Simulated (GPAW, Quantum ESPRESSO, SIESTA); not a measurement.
**Forces in C(111) slab, H on both faces (192 atoms), program by program**

One geometry of C(111) slab, H on both faces (192 atoms) is solved by several programs and methods. How far do their forces lie from a plane-wave PBE run?

Results are calculated, not measured.

**1. The cell**

The cell holds 192 atoms (160 C and 32 H), with edges of 10.09, 10.09 and 22.93 Å. Recipe: diamond-structure C (a = 3.567 Å), (111) slab of 10 atomic planes, 4 x 4 surface cells, H on the broken bonds of both faces, 12 Å of vacuum; displaced by a Gaussian of 0.02 Å. Then every atom was moved at random, 0.02 Å r.m.s. a Cartesian component (hydrogen 0.6 of that).

**2. The reference input**

Quantum ESPRESSO 7.5: Kohn-Sham DFT, PBE, SSSP efficiency 1.3.0 pseudopotentials, plane waves. Its input, pw.in:

```
&control
  calculation = 'scf'
  pseudo_dir = './pseudo'
  outdir = './tmp'
  disk_io = 'none'
  tprnfor = .true.
/
&system
  ibrav = 0
  nat = 192
  ntyp = 2
  ecutwfc = 60
  ecutrho = 480
  nosym = .true.
  occupations = 'smearing'
  smearing = 'fd'
  degauss = 0.003675
/
&electrons
  conv_thr = 9.6e-07
  electron_maxstep = 100
  mixing_beta = 0.4
  mixing_mode = 'local-TF'
  diagonalization = 'david'
/
ATOMIC_SPECIES
C 12.011 C.upf
H 1.008 H.upf
CELL_PARAMETERS angstrom
10.08900 0.00000 0.00000
-5.04450 8.73733 0.00000
0.00000 0.00000 22.93249
ATOMIC_POSITIONS crystal
C 0.33643 0.92102 0.33349
C 0.24956 0.00093 0.30916
C 0.16126 0.82800 0.42120
C 0.33448 0.91800 0.40065
[... 186 atom lines left out ...]
H 0.99841 0.24994 0.26308
H 0.91242 0.08030 0.73780
K_POINTS gamma
```

```console
$ OMP_NUM_THREADS=1 mpirun -np 4 pw.x -in pw.in > output.txt
```

It took 13 min on 4 MPI ranks of Arm Neoverse V1, shared host; peak memory 12 GiB; 51 min of CPU time.

It converged with an r.m.s. force component of 1.4 eV/Å.

Its highest filled and lowest empty levels lie 2.53 eV apart on its k-points.

**3. What was run beside it**

- GPAW 26.7.0: PAW with atomic orbitals (LCAO), plane waves or a real-space grid of spacing h.
- Quantum ESPRESSO 7.5: plane waves; labels (QE) give functional, pseudopotential set and cutoffs of waves/density.
- SIESTA 5.4.2: numerical atomic orbitals, whose automatically made sets are far from complete, with PseudoDojo norm-conserving potentials that we converted to its format (checked against plane waves on the same files for H, C, O, Si, Ge and Ca alone); labels give functional, basis size, energy shift and mesh cutoff.

All use the same cell and atoms, and the electronic-structure runs the same k-mesh.

**4. Side by side**

Differences are against the reference: forces as r.m.s. over components, share as that over the reference's r.m.s. force, slope as the fitted ratio of a run's forces to the reference's.

```csv
run,"Δ force, r.m.s. (meV/Å)",share (%),slope,Δ gap (eV),cores,CPU time,memory (GiB)
reference,-,-,-,-,4,51 min,12
"GPAW PBE, LCAO dzp, h 0.2 Å",146,10.8,1.062,1.73,-,-,-
"GPAW PBE, LCAO szp(dzp), h 0.2 Å (coarse)",567,41.7,1.164,2.50,-,-,-
"GPAW RPBE, LCAO dzp, h 0.2 Å",137,10.1,1.061,1.76,-,-,-
"QE PBE+D3(BJ), sssp-1.3.0-efficiency, 60/480 Ry",20.2,1.49,1.001,0,4,51 min,12
"QE PBE, sg15-1.2, 80/320 Ry",14.7,1.08,0.995,0.0368,1,57 min,4.8
"SIESTA PBE, DZ, shift 0.01 Ry, mesh 300 Ry (coarse)",186,13.7,1.109,2.58,-,-,-
"SIESTA PBE, DZP, shift 0.01 Ry, mesh 300 Ry",170,12.6,1.079,1.88,-,-,-
"SIESTA PBE, SZP, shift 0.01 Ry, mesh 300 Ry (coarse)",580,42.7,1.209,2.37,-,-,-
"SIESTA vdW-DF2, PBE potentials, DZP, shift 0.01 Ry, mesh 300 Ry",181,13.4,1.063,1.87,-,-,-
```

Rows marked coarse were listed beforehand as settings not expected to be converged; some can still land near the reference.

CPU time is summed over cores on shared hosts, so it is rough.

**5. Findings**

Forces lie from 1.1 % (QE PBE, sg15-1.2, 80/320 Ry) to 43 % (SIESTA PBE, SZP, shift 0.01 Ry, mesh 300 Ry, coarse) of the reference's r.m.s. force of 1.4 eV/Å away from it. Other PBE runs on plane waves or a grid: QE PBE, sg15-1.2, 80/320 Ry 1.1 % of the r.m.s. force; the reference has errors of its own, so differences under a few per cent don't tell which side is nearer the exact PBE result. The PBE runs in local orbitals, coarse settings apart, differ by 11 % (GPAW PBE, LCAO dzp, h 0.2 Å) to 13 % (SIESTA PBE, DZP, shift 0.01 Ry, mesh 300 Ry); basis, grid and potentials can all enter. In the reference's own program, potentials and cutoffs, a change of model alone moves forces by 1.5 % (QE PBE+D3(BJ), sssp-1.3.0-efficiency, 60/480 Ry).

Other rows with another functional or a dispersion term differ by 10 % (GPAW RPBE, LCAO dzp, h 0.2 Å) to 13 % (SIESTA vdW-DF2, PBE potentials, DZP, shift 0.01 Ry, mesh 300 Ry), which mixes the change of model with differences of basis and potentials, some of them made for another functional. Runs with settings chosen to be coarse differ by 14 % (SIESTA PBE, DZ, shift 0.01 Ry, mesh 300 Ry) to 43 % (SIESTA PBE, SZP, shift 0.01 Ry, mesh 300 Ry), their programs' other errors included. SIESTA PBE, DZ, shift 0.01 Ry, mesh 300 Ry stiffens the forces by a factor of 1.11 while following their directions (correlation 0.997); the slopes of the 4 SIESTA runs lie between 1.06 and 1.21. Gaps at PBE, coarse settings apart, lie +0.04 to +1.88 eV from the reference's, on k-points that hold the band edges only if these fold onto them.

**Limits.** The electronic-structure runs sample only Γ, in a cell whose shortest periodic width is 9 Å. The slab repeats along its normal with no dipole correction. Where levels are smeared, the DFT runs use Fermi–Dirac occupations at 580 K (0.05 eV), and energies are free energies. The atoms were displaced at random, and shares hang on the size of the forces that this gives. The reference's cutoffs and mesh weren't converged further here.

[Logs are printed without paths, hosts, clocks, repeated set-up lines and the standing remarks that a program may print on its own settings, such as how far it seeks lower states.]

[Hosts, paths, dates, database ids (printed as entryN), source tags and the programs' standing remarks are cut or masked in the printed files.]

[Cells were taken only where this reference lay near another plane-wave run.]
